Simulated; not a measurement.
# Dielectric response of YN (110) films

Wanted: ε of rocksalt YN (110) by finite fields on slabs, and the band edges against the vacuum where run.

Calculated with an electronic-structure code; plane-wave DFT, LDA, built-in PAW, in the first sound run; inputs show where later runs differ.

## 1. Starting point

The cell holds 10 atoms: 5 Y and 5 N. Cell: a = 3.451 Å, b = 4.880 Å, c = 24.901 Å, α = 90.0°, β = 90.0°, γ = 90.0°. It derives from YN (rocksalt YN). Vacuum lies along c.

Structure file:

```xyz
10
Lattice="3.4507 0.0000 0.0000 0.0000 4.8800 0.0000 0.0000 0.0000 24.9014" Properties=species:S:1:pos:R:3
Y     1.7253    2.4400    9.0000
N     1.7253    0.0000    9.0000
Y     0.0000    0.0000   10.7253
N     0.0000    2.4400   10.7253
Y     1.7253    2.4400   12.4507
N     1.7253    0.0000   12.4507
Y     0.0000    0.0000   14.1760
N     0.0000    2.4400   14.1760
Y     1.7253    2.4400   15.9014
N     1.7253    0.0000   15.9014
```

## 2. Relaxing the slab, 10 atoms, units 5

The structure is relaxed first, because levels and dipoles at a surface follow the positions of the outer atoms.

input.yaml reads:

```yaml
crystal:
  lattice:
    - [3.45068109, 0.0, 0.0]
    - [0.0, 4.88, 0.0]
    - [0.0, 0.0, 24.9013621844]
  atoms:
    - { symbol: "Y", position: [0.5, 0.5, 0.3614260109] }
    - { symbol: "N", position: [0.5, 0.0, 0.3614260109] }
    - { symbol: "Y", position: [0.0, 0.0, 0.4307130054] }
    - { symbol: "N", position: [0.0, 0.5, 0.4307130054] }
    - { symbol: "Y", position: [0.5, 0.5, 0.5] }
    - { symbol: "N", position: [0.5, 0.0, 0.5] }
    - { symbol: "Y", position: [0.0, 0.0, 0.5692869946] }
    - { symbol: "N", position: [0.0, 0.5, 0.5692869946] }
    - { symbol: "Y", position: [0.5, 0.5, 0.6385739891] }
    - { symbol: "N", position: [0.5, 0.0, 0.6385739891] }
kpoints:
  mp_grid: { grid: [10, 8, 1] }
hamiltonian:
  xc: lda
scf:
  occupations: { method: fermi_dirac, width: 0.03 }
  convergence: { dr2_threshold: 1.0e-09 }
efield:
  axis: 3
  dipole_correction: true
  ramp_position: 0.97
  ramp_width: 0.06
relax:
  f_tol: 0.003
  max_steps: 100
output:
  eigenvalues: true
  write_potential: true
  write_density: true
  volumetric_format: npy
```

Command:

```console
$ dft run input.yaml --threads 4 --pin off --max-ram 12288MiB --backend cpu --events-out ev --progress --plain --runs-dir out
```

Numbers of over 12 decimals in the logs are rounded to 6 here.

The log of the run:

```text
Engine: dft, aarch64-unknown-linux-gnu
Pseudopotentials: kind: paw
Pseudopotential: Y, paw, valence charge 11, recommended cutoff 420 eV (normal), Y.paw
Pseudopotential: N, paw, valence charge 5, recommended cutoff 420 eV (normal), N.paw
Functional definition: SPW92
  exchange = slater_x
  correlation = pw_c
Crystal: 10 atoms, lattice volume = 419.322 Å³
Basis set: ecut = 420 eV, 8169 PW (Γ)
Bands: 50, of which v1, the nominal top of the filled ones, is band 40 counted from 1 (39 counted from 0)
Symmetry: 4 space group operations
k-points: 30 of 80
Non-local potential: Y, projectors of the file, l = 0: 3, l = 1: 2, l = 2: 2, l = 3: 1
Non-local potential: N, projectors of the file, l = 0: 2, l = 1: 2, l = 2: 1
PAW form: soft (Blöchl's): semilocal exchange-correlation on the pseudo side does not see the compensation charge
PAW frozen core: Y, regenerated for the run's functional, and the local potential with it (the file was generated under x = pbe(κ = 0.804, μ = 0.219515), c = pbe(β = 0.066725))
PAW frozen core: N, regenerated for the run's functional, and the local potential with it (the file was generated under x = pbe(κ = 0.804, μ = 0.219515), c = pbe(β = 0.066725))
PAW one-centre angular grid: Y, 590 points (default); XC on 64 Gauss nodes
PAW one-centre angular grid: N, 110 points (default); XC on 64 Gauss nodes
Initial density: superposition of atomic densities (neutral atoms: chi_scale 0, normalization atom), corrected by the library's trained network
Initial wavefunctions: pseudopotential atomic-orbital guess
Functional: x = slater, c = lda
SCF iter   1: F=—  HF=-20609.987474 eV  |F-HF|=—  |Δ(HF+E_count)|=         —  Δρ=8.84e-3  dr2=7.74e-1  ethr=1.77e-3  p=0.000 e·Å  D=4.43e-14 V/Å  ΔV_dip=-0.00 eV  dr2_dipole=2.00e-10  V_vac-E_F(+/−)=3.07/3.07 eV  ⟨swp⟩=13.9  Hψ=8160  notcnv=0  defer=12
efield: sawtooth ramp at fractional position 0.9700 (set: `efield.ramp_position`, or a place that a band, a saddle search or an elastic batch's reference lends), width 0.0600; the density the first Hamiltonian is built on has a dipole p = 0.000 e·Å; the dipole correction subtracts the counter field D = 4.43e-14 V/Å, which shifts the + side's vacuum level by -0.00 eV against the − side's; the planar-averaged density in the ramp window peaks in size at 5.9e-6 e/Å³
preconditioner: auto → LDOS  [metal: Δε(μ)=0.078 eV  Ē_g=14.218 eV  σ=0.030 eV  W_gap=0.46  n_scr=56 (ndim 8)  ℏωp=15.2 eV  f_vac=0.581  D(μ)=1.54/eV (n_scr^D=6)  β→1.0]
SCF iter   2: F=—  HF=-20610.449074 eV  |F-HF|=—  |Δ(HF+E_count)|=   4.62e-1  Δρ=2.24e-2  dr2=3.00e0  ethr=9.68e-4  p=-0.000 e·Å  D=-2.07e-5 V/Å  ΔV_dip=0.00 eV  dr2_dipole=5.34e-10  V_vac-E_F(+/−)=3.47/3.47 eV  ⟨swp⟩=3.7  Hψ=2768  notcnv=0  defer=88  recentre
SCF iter   3: F=—  HF=-20609.888427 eV  |F-HF|=—  |Δ(HF+E_count)|=   5.61e-1  Δρ=2.61e-3  dr2=3.45e-2  ethr=9.68e-4  p=-0.000 e·Å  D=-1.17e-5 V/Å  ΔV_dip=0.00 eV  dr2_dipole=1.55e-9  V_vac-E_F(+/−)=3.22/3.22 eV  ⟨swp⟩=3.0  Hψ=2480  notcnv=0  defer=97
SCF iter   4: F=—  HF=-20609.881757 eV  |F-HF|=—  |Δ(HF+E_count)|=   6.67e-3  Δρ=8.88e-4  dr2=3.52e-3  ethr=4.31e-5  p=-0.000 e·Å  D=-7.18e-6 V/Å  ΔV_dip=0.00 eV  dr2_dipole=1.97e-11  V_vac-E_F(+/−)=3.17/3.17 eV  ⟨swp⟩=2.1  Hψ=2381  notcnv=0  defer=104
SCF iter   5: F=—  HF=-20609.881378 eV  |F-HF|=—  |Δ(HF+E_count)|=   3.79e-4  Δρ=3.20e-4  dr2=5.83e-4  ethr=4.40e-6  p=-0.000 e·Å  D=-2.68e-6 V/Å  ΔV_dip=0.00 eV  dr2_dipole=1.80e-10  V_vac-E_F(+/−)=3.16/3.16 eV  ⟨swp⟩=2.0  Hψ=2125  notcnv=0  defer=104
SCF iter   6: F=—  HF=-20609.881344 eV  |F-HF|=—  |Δ(HF+E_count)|=   3.35e-5  Δρ=9.84e-5  dr2=4.90e-5  ethr=7.28e-7  p=-0.000 e·Å  D=-1.18e-6 V/Å  ΔV_dip=0.00 eV  dr2_dipole=3.88e-11  V_vac-E_F(+/−)=3.16/3.16 eV  ⟨swp⟩=2.0  Hψ=2187  notcnv=0  defer=104
SCF iter   7: F=—  HF=-20609.881349 eV  |F-HF|=—  |Δ(HF+E_count)|=   4.95e-6  Δρ=4.13e-5  dr2=7.78e-6  ethr=6.12e-8  p=-0.000 e·Å  D=-2.11e-7 V/Å  ΔV_dip=0.00 eV  dr2_dipole=3.73e-11  V_vac-E_F(+/−)=3.15/3.15 eV  ⟨swp⟩=2.0  Hψ=2219  notcnv=0  defer=104
SCF iter   8: F=—  HF=-20609.881350 eV  |F-HF|=—  |Δ(HF+E_count)|=   6.21e-7  Δρ=1.70e-5  dr2=1.81e-6  ethr=9.72e-9  p=-0.000 e·Å  D=-1.79e-7 V/Å  ΔV_dip=0.00 eV  dr2_dipole=2.58e-12  V_vac-E_F(+/−)=3.15/3.15 eV  ⟨swp⟩=2.0  Hψ=1962  notcnv=0  defer=104
SCF iter   9: F=—  HF=-20609.881433 eV  |F-HF|=—  |Δ(HF+E_count)|=   8.28e-5  Δρ=5.11e-6  dr2=1.48e-7  ethr=2.26e-9  p=0.000 e·Å  D=3.34e-7 V/Å  ΔV_dip=-0.00 eV  dr2_dipole=3.35e-11  V_vac-E_F(+/−)=3.15/3.15 eV  ⟨swp⟩=2.0  Hψ=1951  notcnv=0  defer=104
SCF iter  10: F=—  HF=-20609.881433 eV  |F-HF|=—  |Δ(HF+E_count)|=   5.44e-8  Δρ=2.10e-6  dr2=3.60e-8  ethr=1.85e-10  p=-0.000 e·Å  D=-4.17e-7 V/Å  ΔV_dip=0.00 eV  dr2_dipole=4.79e-11  V_vac-E_F(+/−)=3.15/3.15 eV  ⟨swp⟩=2.3  Hψ=2259  notcnv=0  defer=104
SCF iter  11: F=—  HF=-20609.881433 eV  |F-HF|=—  |Δ(HF+E_count)|=   8.64e-9  Δρ=1.64e-6  dr2=1.59e-8  ethr=4.50e-11  p=0.000 e·Å  D=6.37e-7 V/Å  ΔV_dip=-0.00 eV  dr2_dipole=1.15e-10  V_vac-E_F(+/−)=3.15/3.15 eV  ⟨swp⟩=2.0  Hψ=2042  notcnv=0  defer=104
SCF iter  12: F=—  HF=-20609.881433 eV  |F-HF|=—  |Δ(HF+E_count)|=  5.42e-10  Δρ=5.20e-7  dr2=1.16e-9  ethr=1.98e-11  p=-0.000 e·Å  D=-1.36e-7 V/Å  ΔV_dip=0.00 eV  dr2_dipole=4.70e-12  V_vac-E_F(+/−)=3.15/3.15 eV  ⟨swp⟩=2.0  Hψ=1944  notcnv=0  defer=104
SCF iter  13: F=-20609.881433 eV  HF=-20609.881433 eV  |F-HF|=1.67e-10  |Δ(HF+E_count)|=  4.69e-10  Δρ=2.77e-7  dr2=2.44e-10  ethr=1.25e-12  p=0.000 e·Å  D=2.76e-8 V/Å  ΔV_dip=-0.00 eV  dr2_dipole=3.35e-13  V_vac-E_F(+/−)=3.15/3.15 eV  ⟨swp⟩=22.0  Hψ=10018  notcnv=0
SCF 1 converged in 13 iterations: F = -20609.881433 eV  dr2 = 2.44e-10
  greatest PAW one-centre occupation: 0.992 electrons in one spin orbital (limit 2), on the Y atom at site 6 (counted from 0), in its partial waves of l = 0
relax step   1: F+E_penalty+E_count = -20609.88143269 eV  Δ(F+E_penalty+E_count) = +0.000e0 eV  max|allowed force component| = 1.483e0 eV/Å  Δτ_max = 0.0000 Å  (13 SCF iters, accepted)
Initial density: handed on by an earlier stage of this run
Initial wavefunctions: those handed on with the density
iter 1 solved again at ethr=1.73e-3 eV; its pass at ethr=3.10e-3 eV (dr2=1.38e0 eV) is discarded
SCF iter   1: F=—  HF=-20610.957106 eV  |F-HF|=—  |Δ(HF+E_count)|=         —  Δρ=1.37e-2  dr2=1.40e0  ethr=1.73e-3  p=0.000 e·Å  D=2.76e-8 V/Å  ΔV_dip=-0.00 eV  dr2_dipole=8.22e-13  V_vac-E_F(+/−)=3.36/3.36 eV  ⟨swp⟩=1.0  Hψ=6182  notcnv=0  defer=58
[...]
iter 11 did not close the SCF: its close was put off until two iterations running show no level that it waits for move by more than its bar (scf_convergence_deferred on its scf_iter line)
SCF iter  11: F=-20610.533904 eV  HF=-20610.533904 eV  |F-HF|=5.09e-11  |Δ(HF+E_count)|=   2.65e-9  Δρ=2.38e-7  dr2=4.03e-10  ethr=1.25e-12  p=0.000 e·Å  D=4.39e-8 V/Å  ΔV_dip=-0.00 eV  dr2_dipole=1.38e-12  V_vac-E_F(+/−)=2.76/2.76 eV  ⟨swp⟩=24.3  Hψ=11244  notcnv=0
SCF iter  12: F=-20610.533904 eV  HF=-20610.533904 eV  |F-HF|=3.78e-10  |Δ(HF+E_count)|=  2.40e-10  Δρ=3.22e-7  dr2=6.27e-10  ethr=1.00e-12  p=-0.000 e·Å  D=-7.28e-8 V/Å  ΔV_dip=0.00 eV  dr2_dipole=3.37e-12  V_vac-E_F(+/−)=2.76/2.76 eV  ⟨swp⟩=6.0  Hψ=8455  notcnv=0
the search or the solves at the SCF's close seem to have found levels that the self-consistency loop had missed (the run counts 1). By its estimate they hold under 1e-12 electrons; where the run keeps them, the occupations were computed again with them
SCF 3 converged in 12 iterations: F = -20610.533904 eV  dr2 = 6.27e-10
relax step   3: F+E_penalty+E_count = -20610.53390427 eV  Δ(F+E_penalty+E_count) = +5.915e-2 eV  max|allowed force component| = 6.690e-1 eV/Å  Δτ_max = 0.1678 Å  (12 SCF iters, rejected (line search))
[...]
relax step   4: F+E_penalty+E_count = -20610.66313790 eV  Δ(F+E_penalty+E_count) = -7.008e-2 eV  max|allowed force component| = 2.914e-2 eV/Å  Δτ_max = 0.0722 Å  (11 SCF iters, accepted)
[...]
relax step   5: F+E_penalty+E_count = -20610.66323258 eV  Δ(F+E_penalty+E_count) = -9.468e-5 eV  max|allowed force component| = 4.271e-3 eV/Å  Δτ_max = 0.0016 Å  (9 SCF iters, accepted)
SCF iter   1: F=—  HF=-20610.663156 eV  |F-HF|=—  |Δ(HF+E_count)|=         —  Δρ=1.95e-5  dr2=8.48e-6  ethr=4.53e-8  p=0.000 e·Å  D=6.23e-8 V/Å  ΔV_dip=-0.00 eV  dr2_dipole=4.68e-13  V_vac-E_F(+/−)=2.95/2.95 eV  ⟨swp⟩=2.0  Hψ=2234  notcnv=0
efield: sawtooth ramp at fractional position 0.9700 (set: `efield.ramp_position`, or a place that a band, a saddle search or an elastic batch's reference lends), width 0.0600; the density the first Hamiltonian is built on has a dipole p = 0.000 e·Å; the dipole correction subtracts the counter field D = 6.23e-8 V/Å, which shifts the + side's vacuum level by -0.00 eV against the − side's; the planar-averaged density in the ramp window peaks in size at 3.4e-7 e/Å³
preconditioner: auto → LDOS  [metal: Δε(μ)=0.060 eV  Ē_g=14.431 eV  σ=0.030 eV  W_gap=0.39  n_scr=56 (ndim 8)  ℏωp=15.2 eV  f_vac=0.595  D(μ)=1.62/eV (n_scr^D=6)  β→1.0]
SCF iter   2: F=—  HF=-20610.663151 eV  |F-HF|=—  |Δ(HF+E_count)|=   5.18e-6  Δρ=2.09e-5  dr2=5.82e-6  ethr=1.06e-8  p=0.000 e·Å  D=4.98e-9 V/Å  ΔV_dip=-0.00 eV  dr2_dipole=9.14e-13  V_vac-E_F(+/−)=2.95/2.95 eV  ⟨swp⟩=2.0  Hψ=2303  notcnv=0
SCF iter   3: F=—  HF=-20610.663234 eV  |F-HF|=—  |Δ(HF+E_count)|=   8.30e-5  Δρ=1.13e-5  dr2=9.68e-7  ethr=7.27e-9  p=0.000 e·Å  D=9.98e-8 V/Å  ΔV_dip=-0.00 eV  dr2_dipole=8.86e-13  V_vac-E_F(+/−)=2.95/2.95 eV  ⟨swp⟩=2.0  Hψ=1999  notcnv=0
SCF iter   4: F=—  HF=-20610.663234 eV  |F-HF|=—  |Δ(HF+E_count)|=   1.07e-7  Δρ=2.94e-6  dr2=5.96e-8  ethr=1.21e-9  p=0.000 e·Å  D=1.86e-8 V/Å  ΔV_dip=-0.00 eV  dr2_dipole=2.32e-13  V_vac-E_F(+/−)=2.95/2.95 eV  ⟨swp⟩=2.0  Hψ=1894  notcnv=0
SCF iter   5: F=—  HF=-20610.663234 eV  |F-HF|=—  |Δ(HF+E_count)|=   3.05e-8  Δρ=1.04e-6  dr2=6.71e-9  ethr=7.45e-11  p=0.000 e·Å  D=2.75e-8 V/Å  ΔV_dip=-0.00 eV  dr2_dipole=4.86e-17  V_vac-E_F(+/−)=2.95/2.95 eV  ⟨swp⟩=2.6  Hψ=2027  notcnv=0
SCF iter   6: F=-20610.663234 eV  HF=-20610.663234 eV  |F-HF|=3.24e-9  |Δ(HF+E_count)|=   2.28e-8  Δρ=2.86e-7  dr2=4.49e-10  ethr=1.25e-12  p=0.000 e·Å  D=1.05e-8 V/Å  ΔV_dip=-0.00 eV  dr2_dipole=2.91e-14  V_vac-E_F(+/−)=2.95/2.95 eV  ⟨swp⟩=9.6  Hψ=9962  notcnv=0
SCF 6 converged in 6 iterations: F = -20610.663234 eV  dr2 = 4.49e-10
relax step   6: F+E_penalty+E_count = -20610.66323399 eV  Δ(F+E_penalty+E_count) = -1.406e-6 eV  max|allowed force component| = 8.136e-4 eV/Å  Δτ_max = 0.0004 Å  (6 SCF iters, accepted)
WARN: The output density's exchange-correlation potential varies sharply where the density is thin. Do not read a vacuum level from v_tot or v_xc, or from such a field of the output density. On a cell that repeats whose density bears no net charge and no dipole along the vacuum's axis use v_es (v_loc + v_h of the components); under efield.dipole_correction with no amplitude use v_es + v_field, which holds any externa [...]
SCF converged after 6 iterations
Free energy (F): -20610.663234 eV
Harris-Foulkes:  -20610.663234 eV  (|F-HF|=3.24e-9)
Internal energy: -20610.658587 eV  (E = F + TS)
E sigma→0 (E₀):  -20610.660911 eV
Entropy (-TS):   -0.004647 eV (-0.465 meV/atom)
Fermi energy:    2.374371 eV
Dipole field:    D = 0.000000 V/Å  (p = 0.000000 e·Å, saw-weighted, corrected)
Work function:   Φ+ = 2.9522 eV   Φ− = 2.9522 eV
Levels:          The Fermi level and band energies are counted from a zero that moves with the ramp; work functions are not
--- Per-component energies (eV) ---
  E_band       = -1062.553323
  E_kinetic    = 2182.335251
  E_local      = -67085.937473  (includes V_loc(G=0)·N_el)
  E_nonlocal   = 502.969892
  E_hartree    = 32549.841131
  E_xc         = -1162.259861
  E_vxc        = -1381.007566  (∫ρ·V_xc dr)
  E_paw        = -14209.857330  (= ΣΔE_a)
  E_vpaw       = -380.593296  (= ΣTr[D̂ρ^β])
  E_aug_tail   = 0.000445  (compensation charges beyond the density's cutoff)
  E_efield     = 0.000000  (sawtooth field / dipole correction)
  E_vefield    = 0.000000  (∫n·V_field dr)
  E_ewald      = 26610.201209
  E_core_change = 2.048149  (= ΣΔE_core)
  E_smearing   = -0.004647  (= −TS)
  E_closure    = -0.000000  (closes the sum)
  Σ components = -20610.663234   (vs F -20610.663234, Δ=0.00e0)
--- Forces (eV/Å), atoms counted from 1 ---
  atom   1  Y      0.00000000     0.00000000    -0.00047930
  atom   2  N     -0.00000000     0.00000000     0.00041083
  atom   3  Y      0.00000000     0.00000000    -0.00081368
  atom   4  N     -0.00000000    -0.00000000     0.00008337
  atom   5  Y      0.00000000     0.00000000    -0.00000665
  atom   6  N     -0.00000000    -0.00000000     0.00000153
  atom   7  Y     -0.00000000    -0.00000000     0.00081300
  atom   8  N      0.00000000     0.00000000    -0.00008507
  atom   9  Y     -0.00000000    -0.00000000     0.00048627
  atom  10  N      0.00000000    -0.00000000    -0.00041134
  max |Σ_I F_I| component: 1.03e-6 eV/Å
--- Band table (eV; the first three rows and the last of 30) ---
  k-point 0: bands = [... 36 lower, 1.5684, 1.7278, 1.7710, 2.3761, 2.3933, 3.1120, 3.2808, 4.6965, ... 6 higher]
  k-point 1: bands = [... 36 lower, 1.3065, 1.5162, 1.7235, 2.3157, 2.4035, 3.1166, 3.2759, 4.6513, ... 6 higher]
  k-point 2: bands = [... 36 lower, 0.4911, 1.4005, 1.6527, 2.1597, 2.4541, 3.1593, 3.3076, 4.6292, ... 6 higher]
  k-point 29: bands = [... 36 lower, 0.6147, 0.7960, 1.2592, 1.2866, 3.9205, 3.9460, 5.5962, 5.6378, ... 6 higher]
--- Relaxed structure (6 steps of the walk, 5 accepted, 0 SCFs on fresh bases) ---
  F+E_penalty+E_count = -20610.66323399 eV   max|allowed force component| = 8.136e-4 eV/Å
  atoms:
    - { symbol: Y, position: [0.5, 0.500000, 0.368413] }
    - { symbol: N, position: [0.5, 0, 0.371176] }
    - { symbol: Y, position: [4.479621573725011e-19, 0, 0.429595] }
    - { symbol: N, position: [9.768267533511261e-19, 0.500000, 0.428275] }
    - { symbol: Y, position: [0.5, 0.500000, 0.500000] }
    - { symbol: N, position: [0.5, 0, 0.500000] }
    - { symbol: Y, position: [-4.479620892959967e-19, 0, 0.570405] }
    - { symbol: N, position: [-9.76828155819901e-19, 0.500000, 0.571725] }
    - { symbol: Y, position: [0.5, 0.500000, 0.631587] }
    - { symbol: N, position: [0.5, 0, 0.628824] }
```

Elapsed: 1.9 min, on 4 threads of Arm Neoverse V2, shared host; peak memory 0.98 GiB; 7.6 min of CPU time.

The steps of the relaxation:

| step | energy less that of the first step (eV) | largest force component (eV/Å) |
| --- | --- | --- |
| 1 | 0.0000 | 1.4832 |
| 2 | -0.7116 | 0.5237 |
| 3 | -0.6525 | 0.6690 |
| 4 | -0.7817 | 0.0291 |
| 5 | -0.7818 | 0.0043 |
| 6 | -0.7818 | 0.0008 |

Relaxation step 3 was tried and not accepted.

Forces are held to the 4 operations that the run works with; a distortion that breaks them can't arise in this run.

The atoms that moved most (Å):

| atom | dx | dy | dz | length |
| --- | --- | --- | --- | --- |
| N10 | 0.000 | 0.000 | -0.243 | 0.243 |
| N2 | 0.000 | 0.000 | 0.243 | 0.243 |
| Y9 | 0.000 | 0.000 | -0.174 | 0.174 |
| Y1 | 0.000 | 0.000 | 0.174 | 0.174 |
| N8 | 0.000 | 0.000 | 0.061 | 0.061 |
| N4 | 0.000 | 0.000 | -0.061 | 0.061 |
| Y3 | 0.000 | 0.000 | -0.028 | 0.028 |
| Y7 | 0.000 | 0.000 | 0.028 | 0.028 |

The relaxed structure:

```cif
data_structure
_symmetry_space_group_name_H-M 'P 1'
_symmetry_Int_Tables_number 1
_cell_length_a 3.4507
_cell_length_b 4.8800
_cell_length_c 24.9014
_cell_angle_alpha 90.000
_cell_angle_beta 90.000
_cell_angle_gamma 90.000
_cell_volume 419.32
loop_
_atom_site_label
_atom_site_type_symbol
_atom_site_fract_x
_atom_site_fract_y
_atom_site_fract_z
_atom_site_occupancy
Y1 Y 0.50000 0.50000 0.36841 1
N2 N 0.50000 0.00000 0.37118 1
Y3 Y 0.00000 0.00000 0.42959 1
N4 N 0.00000 0.50000 0.42827 1
Y5 Y 0.50000 0.50000 0.50000 1
N6 N 0.50000 0.00000 0.50000 1
Y7 Y 0.00000 0.00000 0.57041 1
N8 N 0.00000 0.50000 0.57173 1
Y9 Y 0.50000 0.50000 0.63159 1
N10 N 0.50000 0.00000 0.62882 1
```

Numbers from this step:

```yaml
energy_at_zero_smearing: -20610.6609 eV
work_function_upper_face: 2.952 eV
dipole_along_the_normal: 3.92e-7 e·Å
```

Running mean over 1.725 Å of the planar mean; the ramp of the sawtooth is left out. Table of electron's electrostatic potential energy less the Fermi level by z:

z (Å), electron's electrostatic potential energy less the Fermi level (eV) and a bar from the least value:
```
      3.5       2.95 ##############################
      4.0       2.95 ##############################
      4.5       2.95 ##############################
      5.0       2.95 ##############################
      5.5       2.94 ##############################
      6.0       2.92 ##############################
      6.5       2.85 ##############################
      7.0       2.66 #############################
      7.5       2.05 ############################
      8.0      -0.05 #######################
      8.5      -3.88 #############
      9.0      -6.91 ######
      9.5      -8.56 ##
     10.0      -9.33 
     10.5      -8.46 ##
     11.0      -7.67 ####
     11.5      -7.43 #####
     12.0      -7.57 ####
     12.5      -7.68 ####
     13.0      -7.52 ####
     13.5      -7.44 #####
     14.0      -7.76 ####
     14.5      -8.70 ##
     15.0      -9.31 
     15.5      -8.27 ###
     16.0      -6.46 #######
     16.5      -3.10 ###############
     17.0       0.54 ########################
     17.5       2.23 ############################
     18.0       2.72 #############################
     18.5       2.87 ##############################
     19.0       2.92 ##############################
     19.5       2.94 ##############################
     20.0       2.95 ##############################
     20.5       2.95 ##############################
     21.0       2.95 ##############################
     21.5       2.95 ##############################
```

The relaxation took 6 steps and lowered the energy by 0.78 eV; the largest force on the free atoms ends at 8.1e-4 eV/Å.

The work function of the upper face is 2.95 eV.

(Part 1 of 4 ends here.)

[Logs are printed without paths, hosts, clocks, repeated set-up lines and the standing remarks that a program may print on its own settings, such as how far it seeks lower states.]

[Hosts, paths, dates, database ids (printed as entryN), source tags and the programs' standing remarks are cut or masked in the printed files.]

[Maps of the electrostatic potential energy from the program leave out the sawtooth potential of an applied field or a dipole correction, so their vacuum need not be flat; planar profiles and work functions include it.]
